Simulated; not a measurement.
# I(V) of Ag(100) / 4 layers LiF / Pt(100)

How much leaks through the barrier in Ag(100) / 4 layers LiF / Pt(100)?

Main program and level: unnamed code; plane-wave DFT, PBE+D3(BJ), PAW files; relaxation of a short slab with its lowest layers held; PAW set soft_1, in the first sound run; inputs show where later runs differ.

### 1. The starting structure

The cell holds 16 atoms: 4 Ag, 4 F, 4 Li and 4 Pt. Its edges and angles: a = 2.889 Å, b = 2.889 Å, c = 38.298 Å, α = 90.0°, β = 90.0°, γ = 90.0°. It derives from LiF and Ag and Pt. Vacuum lies along c.

### 2. Relaxation of a short slab

The distances at the junction aren't known in advance. A short slab of four layers a side finds them cheaply; its lowest layers are held. D3(BJ) dispersion is added in case the barrier binds weakly; it also acts between the metal's atoms, where it tends to overbind.

input.yaml

```yaml
crystal:
  lattice:
    - [2.8893797293, 0.0, 0.0]
    - [0.0, 2.8893797293, 0.0]
    - [0.0, 0.0, 38.2981955345]
  atoms:
    - { symbol: Ag, position: [0.5, 0.5, 0.1566653446] }
    - { symbol: Ag, position: [0.0, 0.0, 0.2100125055] }
    - { symbol: Ag, position: [0.5, 0.5, 0.2633596664] }
    - { symbol: Ag, position: [0.0, 0.0, 0.3167068273] }
    - { symbol: F, position: [0.0, 0.0, 0.3924284105] }
    - { symbol: Li, position: [0.5, 0.5, 0.3924284105] }
    - { symbol: F, position: [0.5, 0.5, 0.4442152747] }
    - { symbol: Li, position: [0.0, 0.0, 0.4442152747] }
    - { symbol: F, position: [0.0, 0.0, 0.4960021388] }
    - { symbol: Li, position: [0.5, 0.5, 0.4960021388] }
    - { symbol: F, position: [0.5, 0.5, 0.5477890029] }
    - { symbol: Li, position: [0.0, 0.0, 0.5477890029] }
    - { symbol: Pt, position: [0.5, 0.5, 0.6235105861] }
    - { symbol: Pt, position: [0.0, 0.0, 0.6706743851] }
    - { symbol: Pt, position: [0.5, 0.5, 0.7178381841] }
    - { symbol: Pt, position: [0.0, 0.0, 0.7650019831] }
kpoints:
  mp_grid: { grid: [9, 9, 1] }
hamiltonian:
  xc: pbe
  dispersion: d3bj
  pseudopotentials: { kind: paw, paw: { folder: soft_1 } }
scf:
  occupations: { method: fermi_dirac, width: 0.1 }
relax:
  f_tol: 0.03
  max_steps: 80
  constraints: [{ sites: [0, 1] }]
output:
  write_potential: true
  write_density: true
  volumetric_format: npy
```

Command:

```console
$ dft run input.yaml --threads 4 --pin off --max-ram 15360MiB --backend cpu --events-out ev --progress --plain --runs-dir out
```

Numbers of over 12 decimals in the logs are rounded to 6 here.

The program printed:

```text
Engine: dft, aarch64-unknown-linux-gnu
Pseudopotentials: kind: paw
Pseudopotential: Ag, paw, valence charge 19, recommended cutoff 420 eV (normal), soft_1/Ag.paw
Pseudopotential: F, paw, valence charge 7, recommended cutoff 420 eV (normal), soft_1/F.paw
Pseudopotential: Li, paw, valence charge 3, recommended cutoff 420 eV (normal), soft_1/Li.paw
Pseudopotential: Pt, paw, valence charge 18, recommended cutoff 420 eV (normal), soft_1/Pt.paw
Functional definition: PBE
  parameter kappa = 0.804
  parameter beta = 0.066725
  exchange = pbe_x(kappa = kappa, mu = beta*pi^2/3)
  correlation = pbe_c(beta = beta)
Crystal: 16 atoms, lattice volume = 319.733 Å³
Basis set: ecut = 420 eV, 6219 PW (Γ), exchange–correlation on 40×40×512 points (8 copies of the dense FFT grid, shifted against one another)
Bands: 113, of which v1, the nominal top of the filled ones, is band 94 counted from 1 (93 counted from 0)
Symmetry: 8 space group operations
Space group: P4mm (ITA 99), of the structure as read, at distance tolerance 6.8e-5 Å
k-points: 15 of 81
Non-local potential: Ag, projectors of the file, l = 0: 3, l = 1: 2, l = 2: 2, l = 3: 1
Non-local potential: F, projectors of the file, l = 0: 2, l = 1: 2, l = 2: 1
Non-local potential: Li, projectors of the file, l = 0: 3, l = 1: 2, l = 2: 1
Non-local potential: Pt, projectors of the file, l = 0: 3, l = 1: 2, l = 2: 2, l = 3: 1
PAW form: soft (Blöchl's): semilocal exchange-correlation on the pseudo side does not see the compensation charge
PAW one-centre angular grid: Ag, 590 points (default); XC on 64 Gauss nodes
PAW one-centre angular grid: F, 110 points (default); XC on 64 Gauss nodes
PAW one-centre angular grid: Li, 110 points (default); XC on 96 Gauss nodes
PAW one-centre angular grid: Pt, 590 points (default); XC on 64 Gauss nodes
Initial density: superposition of atomic densities (neutral atoms: chi_scale 0, normalization atom)
Initial wavefunctions: pseudopotential atomic-orbital guess
Functional: x = pbe(κ = 0.804, μ = 0.219515), c = pbe(β = 0.066725)
SCF iter   1: F=—  HF=-84534.843347 eV  |F-HF|=—  |Δ(HF+E_count)|=         —  Δρ=7.81e-2  dr2=5.42e1  ethr=3.10e-3  ⟨swp⟩=7.9  Hψ=7044  notcnv=0  defer=30
preconditioner: auto → LDOS  [metal: Δε(μ)=0.025 eV  Ē_g=9.045 eV  σ=0.100 eV  W_gap=0.06  n_scr=90 (ndim 8)  ℏωp=21.6 eV  f_vac=0.314  D(μ)=6.10/eV (n_scr^D=22)  β→1.0]
SCF iter   2: F=—  HF=-84533.631093 eV  |F-HF|=—  |Δ(HF+E_count)|=    1.21e0  Δρ=7.52e-2  dr2=1.74e1  ethr=3.10e-3  ⟨swp⟩=3.3  Hψ=4425  notcnv=0  defer=102
SCF iter   3: F=—  HF=-84528.699312 eV  |F-HF|=—  |Δ(HF+E_count)|=    4.93e0  Δρ=1.49e-2  dr2=7.99e-1  ethr=3.10e-3  ⟨swp⟩=2.9  Hψ=3646  notcnv=0  defer=108
SCF iter   4: F=—  HF=-84528.578849 eV  |F-HF|=—  |Δ(HF+E_count)|=   1.20e-1  Δρ=1.03e-2  dr2=2.88e-1  ethr=4.25e-4  ⟨swp⟩=2.0  Hψ=2984  notcnv=0  defer=121
SCF iter   5: F=—  HF=-84528.516872 eV  |F-HF|=—  |Δ(HF+E_count)|=   6.20e-2  Δρ=2.13e-3  dr2=2.89e-2  ethr=1.53e-4  ⟨swp⟩=2.2  Hψ=2436  notcnv=0  defer=121
SCF iter   6: F=—  HF=-84528.515444 eV  |F-HF|=—  |Δ(HF+E_count)|=   1.43e-3  Δρ=8.59e-4  dr2=5.11e-3  ethr=1.54e-5  ⟨swp⟩=2.1  Hψ=2699  notcnv=0  defer=120
SCF iter   7: F=—  HF=-84528.515687 eV  |F-HF|=—  |Δ(HF+E_count)|=   2.43e-4  Δρ=2.83e-4  dr2=1.22e-3  ethr=2.72e-6  ⟨swp⟩=2.0  Hψ=2511  notcnv=0  defer=121
SCF iter   8: F=—  HF=-84528.515710 eV  |F-HF|=—  |Δ(HF+E_count)|=   2.24e-5  Δρ=1.40e-4  dr2=1.80e-4  ethr=6.46e-7  ⟨swp⟩=2.0  Hψ=2300  notcnv=0  defer=121
SCF iter   9: F=—  HF=-84528.515705 eV  |F-HF|=—  |Δ(HF+E_count)|=   4.96e-6  Δρ=9.80e-5  dr2=4.20e-5  ethr=9.57e-8  ⟨swp⟩=2.0  Hψ=2422  notcnv=0  defer=121
SCF iter  10: F=-84528.515692 eV  HF=-84528.515701 eV  |F-HF|=8.96e-6  |Δ(HF+E_count)|=   3.58e-6  Δρ=3.75e-5  dr2=1.06e-5  ethr=1.20e-8  ⟨swp⟩=11.4  Hψ=15215  notcnv=0
SCF 1 converged in 10 iterations: F = -84528.515692 eV  dr2 = 1.06e-5
  greatest PAW one-centre occupation: 1.001 electrons in one spin orbital (limit 2), on the Ag atom at site 1 (counted from 0), in its partial waves of l = 0
relax step   1: F+E_penalty+E_count = -84528.51569236 eV  Δ(F+E_penalty+E_count) = +0.000e0 eV  max|allowed force component| = 3.107e-1 eV/Å  Δτ_max = 0.0000 Å  (10 SCF iters, dr2 threshold 2.25e-5 eV, accepted)
Initial density: handed on by an earlier stage of this run
Initial wavefunctions: those handed on with the density
iter 1 solved again at ethr=1.67e-4 eV; its pass at ethr=3.10e-3 eV (dr2=3.14e-1 eV) is discarded
SCF iter   1: F=—  HF=-84528.589224 eV  |F-HF|=—  |Δ(HF+E_count)|=         —  Δρ=1.06e-2  dr2=3.20e-1  ethr=1.67e-4  ⟨swp⟩=1.3  Hψ=6546  notcnv=0  defer=107
preconditioner: auto → LDOS  [metal: Δε(μ)=0.023 eV  Ē_g=10.501 eV  σ=0.100 eV  W_gap=0.06  n_scr=90 (ndim 8)  ℏωp=22.4 eV  f_vac=0.320  D(μ)=7.62/eV (n_scr^D=24)  β→1.0]
SCF iter   2: F=—  HF=-84528.567175 eV  |F-HF|=—  |Δ(HF+E_count)|=   2.20e-2  Δρ=4.77e-3  dr2=1.82e-1  ethr=1.67e-4  ⟨swp⟩=2.0  Hψ=2836  notcnv=0  defer=107
SCF iter   3: F=—  HF=-84528.535332 eV  |F-HF|=—  |Δ(HF+E_count)|=   3.18e-2  Δρ=1.55e-3  dr2=1.27e-2  ethr=9.67e-5  ⟨swp⟩=2.0  Hψ=3126  notcnv=0  defer=114
SCF iter   4: F=—  HF=-84528.534262 eV  |F-HF|=—  |Δ(HF+E_count)|=   1.07e-3  Δρ=7.59e-4  dr2=3.44e-3  ethr=6.76e-6  ⟨swp⟩=2.7  Hψ=2704  notcnv=0  defer=114
SCF iter   5: F=—  HF=-84528.533396 eV  |F-HF|=—  |Δ(HF+E_count)|=   8.66e-4  Δρ=2.36e-4  dr2=6.10e-4  ethr=1.83e-6  ⟨swp⟩=2.0  Hψ=2401  notcnv=0  defer=113
SCF iter   6: F=—  HF=-84528.533368 eV  |F-HF|=—  |Δ(HF+E_count)|=   2.80e-5  Δρ=1.59e-4  dr2=1.81e-4  ethr=3.25e-7  ⟨swp⟩=2.0  Hψ=2141  notcnv=0  defer=113
SCF iter   7: F=—  HF=-84528.533356 eV  |F-HF|=—  |Δ(HF+E_count)|=   1.14e-5  Δρ=7.59e-5  dr2=4.56e-5  ethr=9.61e-8  ⟨swp⟩=2.0  Hψ=2209  notcnv=0  defer=113
SCF iter   8: F=-84528.533349 eV  HF=-84528.533353 eV  |F-HF|=3.98e-6  |Δ(HF+E_count)|=   2.77e-6  Δρ=3.13e-5  dr2=5.44e-6  ethr=3.21e-9  ⟨swp⟩=10.1  Hψ=13749  notcnv=0
SCF 2 converged in 8 iterations: F = -84528.533349 eV  dr2 = 5.44e-6
relax step   2: F+E_penalty+E_count = -84528.53334948 eV  Δ(F+E_penalty+E_count) = -1.766e-2 eV  max|allowed force component| = 2.080e-1 eV/Å  Δτ_max = 0.1933 Å  (8 SCF iters, dr2 threshold 6.03e-6 eV, accepted)
SCF iter   1: F=—  HF=-84528.566892 eV  |F-HF|=—  |Δ(HF+E_count)|=         —  Δρ=5.30e-3  dr2=1.43e-1  ethr=5.74e-4  ⟨swp⟩=4.4  Hψ=3641  notcnv=0  defer=116
preconditioner: auto → LDOS  [metal: Δε(μ)=0.048 eV  Ē_g=10.597 eV  σ=0.100 eV  W_gap=0.12  n_scr=90 (ndim 8)  ℏωp=22.4 eV  f_vac=0.322  D(μ)=7.36/eV (n_scr^D=24)  β→1.0]
SCF iter   2: F=—  HF=-84528.559011 eV  |F-HF|=—  |Δ(HF+E_count)|=   7.88e-3  Δρ=2.49e-3  dr2=3.66e-2  ethr=7.63e-5  ⟨swp⟩=2.0  Hψ=3028  notcnv=0  defer=118
SCF iter   3: F=—  HF=-84528.551791 eV  |F-HF|=—  |Δ(HF+E_count)|=   7.22e-3  Δρ=1.10e-3  dr2=4.57e-3  ethr=1.95e-5  ⟨swp⟩=2.1  Hψ=2818  notcnv=0  defer=118
SCF iter   4: F=—  HF=-84528.550753 eV  |F-HF|=—  |Δ(HF+E_count)|=   1.04e-3  Δρ=2.63e-4  dr2=2.34e-4  ethr=2.43e-6  ⟨swp⟩=2.5  Hψ=2826  notcnv=0  defer=118
SCF iter   5: F=—  HF=-84528.550172 eV  |F-HF|=—  |Δ(HF+E_count)|=   5.81e-4  Δρ=7.05e-5  dr2=3.11e-5  ethr=1.25e-7  ⟨swp⟩=2.9  Hψ=3081  notcnv=0  defer=118
SCF iter   6: F=—  HF=-84528.550172 eV  |F-HF|=—  |Δ(HF+E_count)|=   2.06e-7  Δρ=4.00e-5  dr2=1.18e-5  ethr=1.65e-8  ⟨swp⟩=2.0  Hψ=2142  notcnv=0  defer=118
SCF iter   7: F=—  HF=-84528.550172 eV  |F-HF|=—  |Δ(HF+E_count)|=   4.16e-7  Δρ=2.57e-5  dr2=4.54e-6  ethr=6.29e-9  ⟨swp⟩=2.0  Hψ=1926  notcnv=0  defer=118
SCF iter   8: F=-84528.550172 eV  HF=-84528.550172 eV  |F-HF|=2.61e-7  |Δ(HF+E_count)|=   1.66e-7  Δρ=8.00e-6  dr2=4.35e-7  ethr=1.44e-9  ⟨swp⟩=10.3  Hψ=12334  notcnv=0
SCF 3 converged in 8 iterations: F = -84528.550172 eV  dr2 = 4.35e-7
relax step   3: F+E_penalty+E_count = -84528.55017189 eV  Δ(F+E_penalty+E_count) = -1.682e-2 eV  max|allowed force component| = 1.244e-1 eV/Å  Δτ_max = 0.0803 Å  (8 SCF iters, dr2 threshold 2.70e-6 eV, accepted)
[...]
relax step   4: F+E_penalty+E_count = -84528.56436523 eV  Δ(F+E_penalty+E_count) = -1.419e-2 eV  max|allowed force component| = 7.700e-2 eV/Å  Δτ_max = 0.1396 Å  (8 SCF iters, dr2 threshold 5.54e-6 eV, accepted)
[...]
relax step   5: F+E_penalty+E_count = -84528.56895537 eV  Δ(F+E_penalty+E_count) = -4.590e-3 eV  max|allowed force component| = 2.436e-2 eV/Å  Δτ_max = 0.1033 Å  (8 SCF iters, dr2 threshold 2.12e-6 eV, accepted)
iter 1 solved again at ethr=1.01e-9 eV; its pass at ethr=3.10e-3 eV (dr2=1.90e-6 eV) is discarded
SCF iter   1: F=—  HF=-84528.569181 eV  |F-HF|=—  |Δ(HF+E_count)|=         —  Δρ=1.79e-5  dr2=1.90e-6  ethr=1.01e-9  ⟨swp⟩=1.0  Hψ=4024  notcnv=0  defer=111
preconditioner: auto → LDOS  [metal: Δε(μ)=0.029 eV  Ē_g=10.616 eV  σ=0.100 eV  W_gap=0.07  n_scr=90 (ndim 8)  ℏωp=22.4 eV  f_vac=0.326  D(μ)=7.36/eV (n_scr^D=24)  β→1.0]
SCF iter   2: F=—  HF=-84528.568957 eV  |F-HF|=—  |Δ(HF+E_count)|=   2.24e-4  Δρ=1.10e-5  dr2=6.55e-7  ethr=1.01e-9  ⟨swp⟩=2.0  Hψ=2779  notcnv=0  defer=111
SCF iter   3: F=—  HF=-84528.568957 eV  |F-HF|=—  |Δ(HF+E_count)|=   1.12e-7  Δρ=7.30e-6  dr2=2.04e-7  ethr=3.49e-10  ⟨swp⟩=2.1  Hψ=2430  notcnv=0  defer=111
SCF iter   4: F=-84528.568957 eV  HF=-84528.568957 eV  |F-HF|=4.21e-8  |Δ(HF+E_count)|=   1.49e-8  Δρ=3.82e-6  dr2=6.60e-8  ethr=5.32e-11  ⟨swp⟩=9.7  Hψ=11498  notcnv=0
SCF 6 converged in 4 iterations: F = -84528.568957 eV  dr2 = 6.60e-8
relax step   6: F+E_penalty+E_count = -84528.56895679 eV  Δ(F+E_penalty+E_count) = -1.413e-6 eV  max|allowed force component| = 2.435e-2 eV/Å  Δτ_max = 0.0000 Å  (4 SCF iters, accepted)
NSCF: frozen V_eff on 15 k-points
the band table was solved once a step of the walk had ended and its energy, with any forces and stress, was formed, with the checks that follow a solve (8771 applications of the Hamiltonian). They found nothing against the state; the energy, forces and stress were not computed again (output.eigenvalues in the input reference)
WARN: The output density's exchange-correlation potential varies sharply where the density is thin. Do not read a vacuum level from v_tot or v_xc, or from such a field of the output density. On a cell that repeats whose density bears no net charge and no dipole along the vacuum's axis use v_es (v_loc + v_h of the components); under efield.dipole_correction with no amplitude use v_es + v_field, which holds any externa [...]
SCF converged after 4 iterations
Free energy (F): -84528.568957 eV
Harris-Foulkes:  -84528.568957 eV  (|F-HF|=4.21e-8)
Internal energy: -84528.330171 eV  (E = F + TS)
E sigma→0 (E₀):  -84528.449564 eV
Entropy (-TS):   -0.238786 eV (-14.924 meV/atom)
Fermi energy:    7.217239 eV
--- Per-component energies (eV) ---
  E_band       = -3727.239148
  E_kinetic    = 5118.127376
  E_local      = -237027.401303  (includes V_loc(G=0)·N_el)
  E_nonlocal   = 1214.132025
  E_hartree    = 116467.481975
  E_xc         = -1908.981904
  E_vxc        = -2330.960592  (∫ρ·V_xc dr)
  E_paw        = -54675.587450  (= ΣΔE_a)
  E_vpaw       = -3636.119051  (= ΣTr[D̂ρ^β])
  E_aug_tail   = 0.009958  (compensation charges beyond the density's cutoff)
  E_ewald      = 86289.474386
  E_disp       = -5.585234  (pairwise vdW)
  E_smearing   = -0.238786  (= −TS)
  E_closure    = 0.000000  (closes the sum)
  Σ components = -84528.568957   (vs F -84528.568957, Δ=0.00e0)
--- Forces (eV/Å), atoms counted from 1 ---
  atom   1  Ag    -0.00000000     0.00000000     0.01982627
  atom   2  Ag     0.00000000     0.00000000    -0.03168414
  atom   3  Ag     0.00000000     0.00000000     0.01456742
  atom   4  Ag    -0.00000000     0.00000000    -0.00992497
  atom   5  F     -0.00000000     0.00000000     0.01794002
  atom   6  Li     0.00000000     0.00000000     0.00020149
  atom   7  F      0.00000000     0.00000000    -0.01677127
  atom   8  Li     0.00000000     0.00000000     0.00683304
  atom   9  F      0.00000000     0.00000000    -0.02435292
  atom  10  Li     0.00000000     0.00000000     0.01587103
  atom  11  F      0.00000000     0.00000000     0.00648499
  atom  12  Li     0.00000000     0.00000000     0.00139926
  atom  13  Pt    -0.00000000     0.00000000    -0.02353781
  atom  14  Pt    -0.00000000     0.00000000    -0.01573826
  atom  15  Pt     0.00000000     0.00000000     0.01803876
  atom  16  Pt    -0.00000000     0.00000000     0.02088923
  max |Σ_I F_I| component: 4.21e-5 eV/Å
--- Band table (eV; the first three rows and the last of 15) ---
  k-point 0: bands = [... 90 lower, 5.9863, 6.1176, 6.2949, 6.2949, 6.8823, 7.2557, 7.2606, 7.4049, ... 15 higher]
  k-point 1: bands = [... 90 lower, 5.9082, 5.9890, 6.1450, 6.5669, 6.6687, 6.9095, 7.1721, 7.5086, ... 15 higher]
  k-point 2: bands = [... 90 lower, 5.9370, 6.0184, 6.1705, 6.3546, 6.5562, 7.2853, 7.3041, 7.4962, ... 15 higher]
  k-point 14: bands = [... 90 lower, 7.4542, 7.6895, 8.7205, 9.1751, 9.8619, 10.4639, 10.5907, 11.7415, ... 15 higher]
--- Relaxed structure (6 steps of the walk, 6 accepted, 0 SCFs on fresh bases) ---
  F+E_penalty+E_count = -84528.56895679 eV   max|allowed force component| = 2.435e-2 eV/Å
  atoms:
    - { symbol: Ag, position: [0.500000, 0.500000, 0.156665] }
    - { symbol: Ag, position: [0.0, 0.0, 0.210013] }
    - { symbol: Ag, position: [0.500000, 0.500000, 0.263652] }
    - { symbol: Ag, position: [0, 0.0, 0.316405] }
    - { symbol: F, position: [0, 0.0, 0.384859] }
    - { symbol: Li, position: [0.500000, 0.500000, 0.386975] }
    - { symbol: F, position: [0.500000, 0.500000, 0.436952] }
    - { symbol: Li, position: [0, 0.0, 0.438487] }
    - { symbol: F, position: [0, 0.0, 0.488707] }
    - { symbol: Li, position: [0.500000, 0.500000, 0.490020] }
    - { symbol: F, position: [0.500000, 0.500000, 0.540064] }
    - { symbol: Li, position: [0, 0.0, 0.542468] }
    - { symbol: Pt, position: [0.500000, 0.500000, 0.612670] }
    - { symbol: Pt, position: [0, 0.0, 0.660346] }
    - { symbol: Pt, position: [0.500000, 0.500000, 0.707853] }
    - { symbol: Pt, position: [0, 0.0, 0.755191] }
```

The job ended after 2 min (4 threads of Arm Neoverse V1, shared host; peak memory 1.2 GiB).

The steps of the relaxation:

| step | energy less that of the first step (eV) | largest force component (eV/Å) |
| --- | --- | --- |
| 1 | 0.0000 | 0.3107 |
| 2 | -0.0177 | 0.2080 |
| 3 | -0.0345 | 0.1244 |
| 4 | -0.0487 | 0.0770 |
| 5 | -0.0533 | 0.0244 |
| 6 | -0.0533 | 0.0244 |

Forces are held to the 8 operations that the run works with; a distortion that breaks them can't arise in this run.

The atoms that moved most (Å):

| atom | dx | dy | dz | length |
| --- | --- | --- | --- | --- |
| Pt13 | 0.000 | 0.000 | -0.415 | 0.415 |
| Pt14 | 0.000 | 0.000 | -0.396 | 0.396 |
| Pt15 | 0.000 | 0.000 | -0.382 | 0.382 |
| Pt16 | 0.000 | 0.000 | -0.376 | 0.376 |
| F11 | 0.000 | 0.000 | -0.296 | 0.296 |
| F5 | 0.000 | 0.000 | -0.290 | 0.290 |
| F9 | 0.000 | 0.000 | -0.279 | 0.279 |
| F7 | 0.000 | 0.000 | -0.278 | 0.278 |

The relaxed structure:

```cif
data_structure
_symmetry_space_group_name_H-M 'P 1'
_symmetry_Int_Tables_number 1
_cell_length_a 2.8894
_cell_length_b 2.8894
_cell_length_c 38.2982
_cell_angle_alpha 90.000
_cell_angle_beta 90.000
_cell_angle_gamma 90.000
_cell_volume 319.73
loop_
_atom_site_label
_atom_site_type_symbol
_atom_site_fract_x
_atom_site_fract_y
_atom_site_fract_z
_atom_site_occupancy
Ag1 Ag 0.50000 0.50000 0.15667 1
Ag2 Ag 0.00000 0.00000 0.21001 1
Ag3 Ag 0.50000 0.50000 0.26365 1
Ag4 Ag 0.00000 0.00000 0.31641 1
F5 F 0.00000 0.00000 0.38486 1
Li6 Li 0.50000 0.50000 0.38698 1
F7 F 0.50000 0.50000 0.43695 1
Li8 Li 0.00000 0.00000 0.43849 1
F9 F 0.00000 0.00000 0.48871 1
Li10 Li 0.50000 0.50000 0.49002 1
F11 F 0.50000 0.50000 0.54006 1
Li12 Li 0.00000 0.00000 0.54247 1
Pt13 Pt 0.50000 0.50000 0.61267 1
Pt14 Pt 0.00000 0.00000 0.66035 1
Pt15 Pt 0.50000 0.50000 0.70785 1
Pt16 Pt 0.00000 0.00000 0.75519 1
```

This step gave:

```yaml
free_energy: -84528.5690 eV
energy_at_zero_smearing: -84528.4496 eV
fermi_energy: 7.217 eV
```

The largest force component on a free atom ends at 0.024 eV/Å, under the tolerance of 0.03, after 6 steps.

(Continued in part 2 of 2.)

[Logs are printed without paths, hosts, clocks, repeated set-up lines and the standing remarks that a program may print on its own settings, such as how far it seeks lower states.]

[Hosts, paths, dates, database ids (printed as entryN), source tags and the programs' standing remarks are cut or masked in the printed files.]
